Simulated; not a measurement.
# The valence band of FeC2S2N2 as photoemission sees it, part 4 of 5

Wanted: projected DOS of FeC2S2N2, weighted into photoemission and X-ray emission spectra, at several levels of theory.

DFT, PBE, plane-wave PAW, default files, scalar-relativistic (the session's first sound run).

So far. Step 2 (Self-consistent run, DOS and bands): At the Fermi level the DOS is 2.29 states/eV a cell, and on the broadened curves Fe 3d holds 86 % of the total there. Step 4 (With PBEsol): Of the bands kept, 2 cross the Fermi level on this path, both spins counted.

**6. Another Hubbard U: Fe 2.1 eV**

This step: DFT, PBE+U, plane-wave PAW, default files, scalar-relativistic.

U isn't known exactly, so another value shows how far the peaks follow it.

input.yaml

```yaml
crystal:
  lattice:
    - [5.315, -1.871, 0.0]
    - [5.315, 1.871, 0.0]
    - [-1.6003469016, 0.0, 5.9567704165]
  atoms:
    - { symbol: Fe, position: [0.0, 0.0, 0.0], spin: 3.0 }
    - { symbol: S, position: [0.3897, 0.3897, 0.7332] }
    - { symbol: S, position: [0.6103, 0.6103, 0.2668] }
    - { symbol: "N", position: [0.14037, 0.14037, 0.82342] }
    - { symbol: "N", position: [0.85963, 0.85963, 0.17658] }
    - { symbol: C, position: [0.24139, 0.24139, 0.778] }
    - { symbol: C, position: [0.75861, 0.75861, 0.222] }
magnetization:
  spin_polarized: true
kpoints:
  mp_grid: { grid: [8, 8, 4] }
  band_path:
    path:
      - [[0.0, 0.0, 0.0], [-0.283216, 0.283216, 0.0]]
      - [[-0.716784, -0.283216, 0.0], [-0.5, -0.5, 0.0], [0.0, 0.0, 0.0], [-0.5, -0.5, 0.5], [-0.731637, -0.268363, 0.5]]
      - [[-0.268363, 0.268363, 0.5], [0.0, 0.0, 0.5], [0.0, 0.0, 0.0]]
      - [[-0.5, 0.0, 0.5], [0.0, 0.0, 0.0], [-0.5, 0.0, 0.0]]
    npoints: 10
scf:
  occupations: { method: fermi_dirac, width: 0.02 }
  n_extra_bands: 18
hamiltonian:
  xc: pbe
  pseudopotentials: { kind: paw }
  hubbard: [{ species: Fe, l: d, u_eff: 2.1 }]
output:
  forces: true
  stress: true
  dos:
    projected: true
    de: 0.05
    e_range: [-30, 12]
    nscf_kmesh: { grid: [12, 12, 8] }
  fatbands: true
```

Run with:

```
dft run input.yaml --threads 2 --pin off --max-ram 4096MiB --backend cpu --events-out ev --progress --plain --runs-dir out
```

Numbers of over 12 decimals in the logs are rounded to 6 here.

The log of the run:

```text
[...]
Crystal: 7 atoms, lattice volume = 118.473 Å³
Basis set: ecut = 420 eV, 2311 PW (Γ), exchange–correlation on 80×80×90 points (8 copies of the dense FFT grid, shifted against one another)
Bands: 41, of which v1, the nominal top of the filled ones, is band 23 counted from 1 (22 counted from 0)
Symmetry: 4 space group operations
[...]
k-points: 78 of 256
[...]
Starting moments: Σ|m| = 3 μB on 1 of 7 sites
[...]
SCF iter   1: F=—  HF=-7562.500754 eV  |F-HF|=—  |Δ(HF+E_count)|=         —  Δρ=2.26e-1 (↑7.49e-2 ↓2.26e-1)  dr2=1.30e2  dr2_m=6.99e0  M=1.041 μB ∫|m|=1.085 μB  β_m=0.30  ethr=3.10e-3  ⟨swp⟩=6.0  Hψ=30356  notcnv=0  defer=250
[...]
SCF iter  20: F=-7552.163624 eV  HF=-7552.163624 eV  |F-HF|=4.02e-10  |Δ(HF+E_count)|=   3.73e-8  Δρ=3.04e-7 (↑3.04e-7 ↓2.52e-7)  dr2=4.72e-10  dr2_m=4.37e-12  M=4.000 μB ∫|m|=4.048 μB  ethr=2.51e-11  ⟨swp⟩=2.1  Hψ=16944  notcnv=0
SCF 1 converged in 20 iterations: F = -7552.163624 eV  dr2 = 4.72e-10
[...]
Symmetry: 2 space group operations
k-points: 132 of 256
[...]
SCF iter   4: F=—  HF=-7552.163625 eV  |F-HF|=—  |Δ(HF+E_count)|=   4.70e-4  Δρ=2.17e-5 (↑1.18e-5 ↓2.17e-5)  dr2=1.67e-6  dr2_m=4.90e-8  M=4.000 μB ∫|m|=4.048 μB  ethr=2.25e-7  ⟨swp⟩=1.0  Hψ=23850  notcnv=0
[...]
SCF converged after 20 iterations
[...]
Magnetization: 4.0000 μB (25.0000 up, 21.0000 down)
Absolute magnetization: 4.0491 μB (∫|ρ↑−ρ↓|, with the PAW one-centre terms)
[...]
Per-site moments (μB) at R_I (Å): [(3.263344, 0.850993), (0.040637, 0.688749), (0.040637, 0.688749), (0.027338, 0.485934), (0.027338, 0.485934), (0.00196409, 0.485934), (0.00196409, 0.485934)]
Free energy (F): -7552.163624 eV
[...]
Internal energy: -7552.163624 eV  (E = F + TS)
E sigma→0 (E₀):  -7552.163624 eV
Fermi energy:    4.572258 eV
[...]
--- Forces (eV/Å), atoms counted from 1 ---
  atom   1  Fe    -0.00000000     0.00000000    -0.00000000
  atom   2  S     -0.65501698     0.00000000    -0.15472130
  atom   3  S      0.65501698     0.00000000     0.15472130
  atom   4  N      0.44526370     0.00000000    -0.18094574
  atom   5  N     -0.44526370     0.00000000     0.18094574
  atom   6  C     -0.00253398     0.00000000     0.28909146
  atom   7  C      0.00253398     0.00000000    -0.28909146
  max |Σ_I F_I| component: 1.11e-16 eV/Å
--- Stress (GPa, compression-positive) ---
       -2.740028      -0.000000       1.443574
       -0.000000       1.943699       0.000000
        1.443573       0.000000       1.852872
  P = ⅓ Tr σ = 0.3522 GPa (3.522 kbar)
--- Band table (eV; the first three rows and the last of 156) ---
  k-point 0 ↑: bands = [... 19 lower, 1.4300, 1.6287, 2.1726, 2.3223, 3.6253, 3.7707, 7.1552, 7.5480, ... 14 higher]
  k-point 1 ↑: bands = [... 19 lower, 1.2765, 1.6464, 2.1864, 2.3025, 3.6764, 3.7760, 7.4475, 7.6330, ... 14 higher]
  k-point 2 ↑: bands = [... 19 lower, 1.1165, 1.6647, 2.1997, 2.3232, 3.6967, 3.7806, 7.7776, 7.9292, ... 14 higher]
  k-point 77 ↓: bands = [... 19 lower, 3.2378, 3.5894, 5.2877, 5.6873, 6.1308, 6.9784, 8.1902, 8.2891, ... 14 higher]
Occupation matrices written to <dir>
```

It took 3.1 min on 2 threads of Arm Neoverse V2, shared host; peak memory 2.8 GiB.

Numbers from this step:

- free energy: -7552.1636 eV
- Fermi energy: 4.572 eV
- magnetization: 4 μB
- absolute magnetization: 4.049 μB
- site moments: 3.263, 0.04064, 0.04064, 0.02734, 0.02734, 0.001964, 0.001964 μB
- pressure: 0.3522 GPa
- gap on the k-mesh: 1.354 eV
- zero of energy: valence-band maximum
- share of occupied states in no projected shell: 0.0087 of the occupied states in the window
- gap on the path: 1.354 eV
- least direct gap on the path: 1.354 eV

The electronic bands at the labelled points (eV, zero at the valence-band maximum; # counts the bands kept):

| point | up #14 | up #15 | up #16 | up #17 | down #11 | down #12 | down #13 | down #14 |
| --- | --- | --- | --- | --- | --- | --- | --- | --- |
| Γ | -1.72 | -1.57 | -0.27 | -0.13 | -1.58 | -1.42 | -0.08 | 1.40 |
| halfway | -1.85 | -1.57 | -0.47 | -0.32 | -1.94 | -1.49 | -0.12 | 1.69 |
| C | -2.06 | -1.87 | -0.68 | -0.39 | -2.24 | -1.19 | -0.32 | 1.67 |
| jump to C2 | -2.06 | -1.87 | -0.68 | -0.39 | -2.24 | -1.19 | -0.32 | 1.67 |
| halfway | -1.62 | -1.05 | -0.69 | -0.60 | -1.45 | -0.84 | -0.36 | 1.59 |
| Y2 | -1.05 | -0.83 | -0.79 | 0.00 | -0.93 | -0.65 | -0.32 | 1.35 |
| halfway | -1.24 | -1.08 | -0.49 | -0.15 | -1.33 | -1.14 | -0.04 | 1.40 |
| Γ | -1.72 | -1.57 | -0.27 | -0.13 | -1.58 | -1.42 | -0.08 | 1.40 |
| halfway | -1.39 | -1.11 | -0.51 | -0.17 | -1.33 | -1.17 | -0.05 | 1.41 |
| M2 | -1.19 | -0.88 | -0.80 | -0.04 | -1.07 | -0.66 | -0.31 | 1.39 |
| halfway | -1.47 | -1.15 | -0.58 | -0.53 | -1.61 | -1.06 | -0.36 | 1.68 |
| D | -1.86 | -1.80 | -0.62 | -0.47 | -1.92 | -1.33 | -0.39 | 1.72 |
| jump to D2 | -1.86 | -1.80 | -0.62 | -0.47 | -1.92 | -1.33 | -0.39 | 1.72 |
| halfway | -2.03 | -1.72 | -0.65 | -0.32 | -1.96 | -1.45 | -0.19 | 1.74 |
| A | -1.70 | -1.57 | -0.20 | -0.12 | -1.55 | -1.42 | -0.09 | 1.40 |
| halfway | -1.71 | -1.59 | -0.22 | -0.12 | -1.57 | -1.45 | -0.08 | 1.40 |
| Γ | -1.72 | -1.57 | -0.27 | -0.13 | -1.58 | -1.42 | -0.08 | 1.40 |
| jump to L2 | -2.33 | -1.62 | -0.68 | -0.38 | -1.60 | -1.48 | -0.42 | 1.60 |
| halfway | -2.06 | -1.37 | -0.59 | -0.28 | -1.76 | -1.49 | -0.16 | 1.72 |
| Γ | -1.72 | -1.57 | -0.27 | -0.13 | -1.58 | -1.42 | -0.08 | 1.40 |
| halfway | -2.07 | -1.34 | -0.56 | -0.29 | -1.91 | -1.48 | -0.12 | 1.68 |
| V2 | -2.33 | -1.87 | -0.73 | -0.26 | -1.73 | -1.64 | -0.27 | 1.59 |

Of the projections kept (Fe s, Fe d, S s, S p, N s, N p, C s, C p, not projected), the largest for each band there; the rest of the weight can lie on other orbitals:

| point | up #14 | up #15 | up #16 | up #17 | down #11 | down #12 | down #13 | down #14 |
| --- | --- | --- | --- | --- | --- | --- | --- | --- |
| Γ | S p 0.75 | S p 0.77 | S p 0.37 | S p 0.63 | S p 0.75 | S p 0.77 | Fe d 0.90 | Fe d 0.91 |
| C | S p 0.58 | Fe d 0.40 | S p 0.34 | S p 0.65 | S p 0.53 | S p 0.65 | Fe d 0.80 | Fe d 0.76 |
| C2 | S p 0.58 | Fe d 0.40 | S p 0.34 | S p 0.65 | S p 0.53 | S p 0.65 | Fe d 0.80 | Fe d 0.76 |
| Y2 | S p 0.71 | Fe d 0.41 | S p 0.74 | S p 0.66 | S p 0.71 | S p 0.75 | Fe d 0.85 | Fe d 0.87 |
| Γ | S p 0.75 | S p 0.77 | S p 0.37 | S p 0.63 | S p 0.75 | S p 0.77 | Fe d 0.90 | Fe d 0.91 |
| M2 | S p 0.84 | Fe d 0.36 | S p 0.77 | S p 0.62 | S p 0.85 | S p 0.78 | Fe d 0.84 | Fe d 0.90 |

At this level the gap is 1.35 eV on the path.

**7. Another try**

In this try the input is made faulty on purpose, to show what that does.

This step: DFT, PBE, plane-wave PAW, default files, scalar-relativistic; changed: basis.ecutwfc = "120 eV", scf.max_iter = 60.

input.yaml, the sections that differ from step 6:

```yaml
kpoints:
  mp_grid: { grid: [8, 8, 4] }
scf:
  occupations: { method: fermi_dirac, width: 0.02 }
  n_extra_bands: 18
  max_iter: 60
hamiltonian:
  xc: pbe
  pseudopotentials: { kind: paw }
output:
  forces: true
  stress: true
  dos:
    projected: true
    de: 0.05
    e_range: [-30, 12]
    nscf_kmesh: { grid: [12, 12, 8] }
basis:
  ecutwfc: "120 eV"
# crystal, magnetization: as in step 6
```

The log of the run:

```text
Warning: basis.ecutwfc = 120 eV is below the records' recommended 420 eV, and the density's cutoff is lower with it unless basis.ecutrho_ratio is high enough to keep the records' density cutoff: compare with a run at a higher cutoff
[...]
Crystal: 7 atoms, lattice volume = 118.473 Å³
Basis set: ecut = 120 eV, 363 PW (Γ), exchange–correlation on 48×48×48 points (8 copies of the dense FFT grid, shifted against one another)
Bands: 41, of which v1, the nominal top of the filled ones, is band 23 counted from 1 (22 counted from 0)
Symmetry: 4 space group operations
[...]
k-points: 78 of 256
[...]
Starting moments: Σ|m| = 3 μB on 1 of 7 sites
[...]
SCF iter   1: F=—  HF=-7383.086982 eV  |F-HF|=—  |Δ(HF+E_count)|=         —  Δρ=3.45e-1 (↑3.45e-1 ↓1.76e-1)  dr2=1.96e2  dr2_m=8.91e0  M=1.144 μB ∫|m|=1.300 μB  β_m=0.30  ethr=3.10e-3  ⟨swp⟩=6.4  Hψ=28383  notcnv=0  defer=202
[...]
SCF iter  15: F=-7275.988614 eV  HF=-7275.988614 eV  |F-HF|=5.75e-10  |Δ(HF+E_count)|=   4.59e-9  Δρ=5.21e-7 (↑5.21e-7 ↓5.18e-7)  dr2=2.05e-9  dr2_m=6.38e-12  M=0.000 μB ∫|m|=0.000 μB  ethr=3.75e-11  ⟨swp⟩=8.6  Hψ=31397  notcnv=0
SCF 1 converged in 15 iterations: F = -7275.988614 eV  dr2 = 2.05e-9
[...]
WARN: the starting moments were not kept: the SCF closed with an absolute magnetisation of 2.0e-6 μB, where they sum to 3 μB in size (1 site). That is at most 0.1 of that sum. Measured as dr2_m measures the in/out step, that magnetisation stands 7.7e-13 eV from none, at or under the dr2_threshold of 1.0e-7 eV: it is no larger than a step whose dr2_m would equal this threshold. The system may hold no moment; this SCF  [...]
[...]
SCF converged after 15 iterations
Magnetization: 0.0000 μB (23.0000 up, 23.0000 down)
Absolute magnetization: 0.0000 μB (∫|ρ↑−ρ↓|, with the PAW one-centre terms)
[...]
Per-site moments (μB) at R_I (Å): [(-4.012913554136774e-8, 0.850993), (4.912773689816176e-8, 0.688749), (4.9127736896471657e-8, 0.688749), (1.0943837504654932e-8, 0.485934), (1.094383748943705e-8, 0.485934), (-1.5860663373859547e-9, 0.485934), (-1.586066306946321e-9, 0.485934)]
Free energy (F): -7275.988614 eV
[...]
Internal energy: -7275.986635 eV  (E = F + TS)
E sigma→0 (E₀):  -7275.987624 eV
Entropy (-TS):   -0.001980 eV (-0.283 meV/atom)
Fermi energy:    4.623103 eV
[...]
--- Forces (eV/Å), atoms counted from 1 ---
  atom   1  Fe    -0.00000000     0.00000000    -0.00000000
  atom   2  S      0.64014079     0.00000000    -0.53694903
  atom   3  S     -0.64014079     0.00000000     0.53694903
  atom   4  N     -9.84376889     0.00000000     2.33296105
  atom   5  N      9.84376889     0.00000000    -2.33296105
  atom   6  C      7.68980910     0.00000000    -1.19649275
  atom   7  C     -7.68980910     0.00000000     1.19649275
  max |Σ_I F_I| component: 4.44e-16 eV/Å
--- Stress (GPa, compression-positive) ---
      -18.494523      -0.000000       0.915746
       -0.000000      14.810058       0.000000
        0.915746       0.000000     -21.041927
  P = ⅓ Tr σ = -8.2421 GPa (-82.421 kbar)
--- Band table (eV; the first three rows and the last of 156) ---
  k-point 0 ↑: bands = [... 19 lower, 2.3907, 2.7861, 3.0776, 4.0410, 4.7973, 5.5645, 7.3381, 8.3709, ... 14 higher]
  k-point 1 ↑: bands = [... 19 lower, 2.8223, 3.2448, 3.7670, 4.8726, 6.2818, 6.4175, 7.9035, 8.6930, ... 14 higher]
  k-point 2 ↑: bands = [... 19 lower, 3.1860, 3.5729, 5.4730, 5.7492, 7.5648, 7.5862, 8.5283, 8.8530, ... 14 higher]
  k-point 77 ↓: bands = [... 19 lower, 2.6246, 3.4710, 3.8730, 4.3717, 5.7313, 7.0548, 8.9642, 9.7430, ... 14 higher]
```

Wall time 18 s (2 threads); peak memory 0.45 GiB.

Residual by cycle:

cycle, log10 residual and a bar from the least value:
```
        1        2.3 ##############################
        2        1.9 #############################
        4        0.7 ##########################
        5        0.2 ########################
        6       -1.4 ####################
        7       -1.9 ###################
        9       -2.7 ################
       10       -4.6 ###########
       11       -5.2 #########
       12       -6.0 #######
       14       -7.8 ###
       15       -8.7
```

The run finished. A setting was moved off its sound value on purpose, so it serves as a test and not as the result.

The fault put into the input: a cutoff far too low (basis.ecutwfc = "120 eV").

Side by side:

| quantity | this run | sound run | difference |
| --- | --- | --- | --- |
| free energy (eV) | -7276.0 | -7552.8 | 277 |
| energy at zero smearing (eV) | -7276.0 | -7552.8 | 277 |
| smearing term TS (eV) | 0.0019798 | 0.0033516 | -0.00137 |
| Fermi energy (eV) | 4.6231 | 4.5733 | 0.0498 |
| gap by band count (eV) | -2.3125 | -0.33493 | -1.98 |
| magnetization (μB) | 2.430e-7 | 4.0000 | -4.00 |
| absolute magnetization (μB) | 2.153e-6 | 4.0552 | -4.06 |
| pressure (GPa) | -8.2421 | -0.97814 | -7.26 |
| share of occupied states in no projected shell (of the occupied states in the window) | 0.0351 | 0.009 | 0.0261 |
| DOS at the Fermi level (states/eV/cell) | 2.7157 | 2.2907 | 0.425 |

One result that differs is the pressure, -8.24 GPa against -0.978 GPa.

(Continued in part 5 of 5.)

[Logs are printed without paths, hosts, clocks, repeated set-up lines and the standing remarks that a program may print on its own settings, such as how far it seeks lower states.]

[Hosts, paths, dates, database ids (printed as entryN), source tags and the programs' standing remarks are cut or masked in the printed files.]

[Maps of the electrostatic potential energy from the program leave out the sawtooth potential of an applied field or a dipole correction, so their vacuum need not be flat; work functions include it.]

[Peak lists hold at most the 14 tallest peaks of each spectrum; further lines can be left out.]
